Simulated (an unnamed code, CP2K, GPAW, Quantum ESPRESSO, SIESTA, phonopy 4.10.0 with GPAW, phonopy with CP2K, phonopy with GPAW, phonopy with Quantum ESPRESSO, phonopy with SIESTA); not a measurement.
# InBS3 (Pm-3m): frozen phonons in the unit cell, part 2 of 2

Is this structure of InBS3 (Pm-3m) stable at the zone centre, and do the programs agree?

Quantum ESPRESSO 7.5; DFT PBEsol, plane waves, GBRV ultrasoft pseudopotentials (first level; the others are named where they enter).

So far, highest optical zone-centre mode (no LO-TO term) (cm⁻¹): step 5 (force constants by phonopy, Quantum ESPRESSO PBEsol (own cell)) 264; step 7 (from forces to phonons, SIESTA PBEsol TZP) 259; step 10 (from forces to phonons, CP2K PBEsol DZVP-MOLOPT-SR-GTH) 266.

The structure was built from a prototype and need not be the compound's stable phase.

**12. Forces on displaced atoms, GPAW LDA dzp**

Atomic orbitals (dzp) on a grid make a smaller and less complete basis than plane waves.

This step: DFT LDA, scalar-relativistic, numerical atomic orbitals (dzp), GPAW PAW setups (GPAW 26.7.0).

forces.py reads:

```python
import os
import numpy as np
from ase.io import read, write
from gpaw import GPAW, FermiDirac
from glob import glob
from ase.parallel import parprint, world

def calculator(label):
    return GPAW(mode='lcao', basis='dzp', h=0.14, xc='LDA', kpts={'size': (8, 8, 8), 'gamma': True},
                occupations=FermiDirac(0.1), convergence={'density': 1e-7}, maxiter=200, txt=label + '.txt')

forces = []
for name in sorted(glob('POSCAR-*')):
    atoms = read(name, format='vasp')
    atoms.calc = calculator(name.replace('POSCAR', 'disp'))
    forces.append(atoms.get_forces())
    parprint(name, 'energy', round(atoms.get_potential_energy(), 6), 'eV  largest force', round(float(abs(forces[-1]).max()), 5), 'eV/A', flush=True)
if world.rank == 0:
    np.save('forces.npy', np.array(forces))
```

POSCAR reads:

```
In B  S 
 1.0000000000000000
     4.2411209999999979    0.0000000000000000    0.0000000000000000
     0.0000000000000000    4.2411209999999979    0.0000000000000000
     0.0000000000000000    0.0000000000000000    4.2411209999999979
 In  B   S  
   1   1   3
Direct
  0.0000000000000000  0.0000000000000000  0.0000000000000000
  0.5000000000000000  0.5000000000000000  0.5000000000000000
  0.5000000000000000  0.5000000000000000  0.0000000000000000
  0.5000000000000000  0.0000000000000000  0.5000000000000000
  0.0000000000000000  0.5000000000000000  0.5000000000000000
```

displace.py reads:

```python
import phonopy
from phonopy.interface.calculator import read_crystal_structure, write_supercells_with_displacements

cell, info = read_crystal_structure('POSCAR', interface_mode='vasp')
ph = phonopy.Phonopy(cell, supercell_matrix=[1, 1, 1], primitive_matrix='P')
ph.generate_displacements(distance=0.03)
write_supercells_with_displacements('vasp', ph.supercell, ph.supercells_with_displacements)
ph.save('phonopy_disp.yaml')
print(len(ph.supercells_with_displacements), 'displaced supercells of', len(ph.supercell), 'atoms')
```

Started as:

```sh
$ python displace.py
$ mpirun -n 4 gpaw python forces.py
```

Numbers from this step:

| Quantity | Value |
| --- | --- |
| net force left over, by displaced cell | 0.00206, 0.00845, 0.00751 eV/Å |

The largest force components lie between 0.037 and 0.17 eV/Å.

**13. From forces to phonons, GPAW LDA dzp**

phonons.py reads:

```python
import numpy as np
import phonopy

ph = phonopy.load('phonopy_disp.yaml', produce_fc=False, is_nac=False)
f = np.load('forces.npy')
ph.forces = f - f.mean(axis=1, keepdims=True)
ph.produce_force_constants()
ph.symmetrize_force_constants()
ph.run_qpoints([[0, 0, 0]])
print('THz', np.round(ph.qpoints.frequencies[0], 3))
ph.set_irreps([0, 0, 0], degeneracy_tolerance=0.05)
ph.show_irreps()
```

Started as:

```sh
$ python phonons.py
```

Worked out from the results:

```yaml
highest_optical_zone_centre_mode_no_lo_to_term: 271.6 cm⁻¹
lowest_optical_zone_centre_mode: -409.6 cm⁻¹
```

No LO-TO term; unit eigenvectors of the mass-weighted matrix. The modes at Γ (shares of kinetic energy by element, %) (negative means imaginary):

```csv
mode,frequency (cm⁻¹),symmetry,In %,B %,S %
1,-409.6,T1u,0,85,15
2,-409.6,T1u,0,85,15
3,-409.6,T1u,0,85,15
4,0.0,T1u,52,5,43
5,0.0,T1u,52,5,43
6,0.0,T1u,52,5,43
7,59.8,T2u,0,0,100
8,59.8,T2u,0,0,100
9,59.8,T2u,0,0,100
10,77.7,T1u,48,7,45
11,77.7,T1u,48,7,45
12,77.7,T1u,48,7,45
13,271.6,T1u,0,3,97
14,271.6,T1u,0,3,97
15,271.6,T1u,0,3,97
```

The highest optical mode goes from 264 cm⁻¹ in the first level to 272 cm⁻¹ in the same cell, which was relaxed with PBEsol and not with LDA.

**14. Side by side: Quantum ESPRESSO PBEsol GBRV ultrasoft 40 (own cell) and GPAW LDA dzp**

Worked out from the results:

```
root-mean-square difference : 10.16 cm⁻¹
largest difference          : 17.03 cm⁻¹
```

Optical modes, paired by symmetry label. Frequencies side by side, by row:

```csv
q (reciprocal lattice),mode,Quantum ESPRESSO PBEsol GBRV ultrasoft 40 (own cell) (cm⁻¹),GPAW LDA dzp (cm⁻¹)
0 0 0,1,-415.9,-409.6
0 0 0,2,-415.9,-409.6
0 0 0,3,-415.9,-409.6
0 0 0,7,60.69,77.72
0 0 0,8,60.69,77.72
0 0 0,9,60.69,77.72
0 0 0,10,64.59,59.83
0 0 0,11,64.59,59.83
0 0 0,12,64.59,59.83
0 0 0,13,263.9,271.6
0 0 0,14,263.9,271.6
0 0 0,15,263.9,271.6
```

The largest difference on the solved modes is 17.0 cm⁻¹, 4.1 % of the first level's largest frequency in size, on a mode that goes from 61 to 78 cm⁻¹.

**15. All levels side by side**

Results are set side by side.

Optical modes at the zone centre, no LO-TO term. Levels:

```csv
level,volume (Å³/atom),highest (cm⁻¹),median (cm⁻¹),lowest optical (cm⁻¹),imaginary modes
Quantum ESPRESSO PBEsol GBRV ultrasoft 40 (own cell),15.26,263.9,62.6,-415.9,3
SIESTA PBEsol TZP,15.26,259,19.5,-379.1,6
CP2K PBEsol DZVP-MOLOPT-SR-GTH 800,15.26,266.4,8.5,-401.3,6
GPAW LDA dzp,15.26,271.6,68.8,-409.6,3
```

The highest mode spans 259.0 to 271.6 cm⁻¹ over the rows.

**16. Results**

- space group after relaxation: Pm-3m
- highest and lowest optical mode, Quantum ESPRESSO PBEsol GBRV ultrasoft 40 (own cell): 264 and -416 cm⁻¹
- highest and lowest optical mode, SIESTA PBEsol TZP: 259 and -379 cm⁻¹
- highest and lowest optical mode, CP2K PBEsol DZVP-MOLOPT-SR-GTH 800: 266 and -401 cm⁻¹
- highest and lowest optical mode, GPAW LDA dzp: 272 and -410 cm⁻¹
- highest optical zone-centre mode (no LO-TO term) (first level): 263.9 cm⁻¹

With Quantum ESPRESSO PBEsol the optical modes of InBS3 at the zone centre run from 416i to 264 cm⁻¹, so the structure is a saddle point at this level. In the first level's cell, GPAW LDA dzp misses Quantum ESPRESSO PBEsol GBRV ultrasoft 40 by 2.4 %, and CP2K PBEsol DZVP-MOLOPT-SR-GTH 800, the farthest, misses it by 14 % of its largest frequency in size (root mean square). Of the further levels SIESTA PBEsol TZP and CP2K PBEsol DZVP-MOLOPT-SR-GTH 800 stand closest, 3.6 % apart by the same measure, nearer to each other than either is to the first. Imaginary modes count as negative numbers here; near zero a small change of the force constants moves a frequency far, so these shares overstate differences in soft modes and another measure could rank the levels otherwise. The levels ran on unlike k meshes (10×10×10 and 8×8×8), which enters the differences in a metal. Every level has imaginary modes at the zone centre, so this structure is a saddle point. These are harmonic frequencies at zero temperature: anharmonic shifts and linewidths and thermal expansion are left out. The functional closes or nearly closes the gap here, so the crystal was run with smearing as for a metal, whatever it is in nature. The unnamed code's run uses PAW files made for PBE under another functional. The structure is a hypothetical one, built on a prototype. The electrons are smeared by 0.0999611 and 0.1 eV in the forces, which acts like an electron temperature; in a metal or semimetal, modes can move by several per cent with it and with the k mesh.

[Host names and launcher messages were left out of these logs when they were recorded.]

[Logs are printed without paths, hosts, clocks, repeated set-up lines and the standing remarks that a program may print on its own settings, such as how far it seeks lower states.]

[Hosts, paths, dates, database ids (printed as entryN), source tags and the programs' standing remarks are cut or masked in the printed files.]
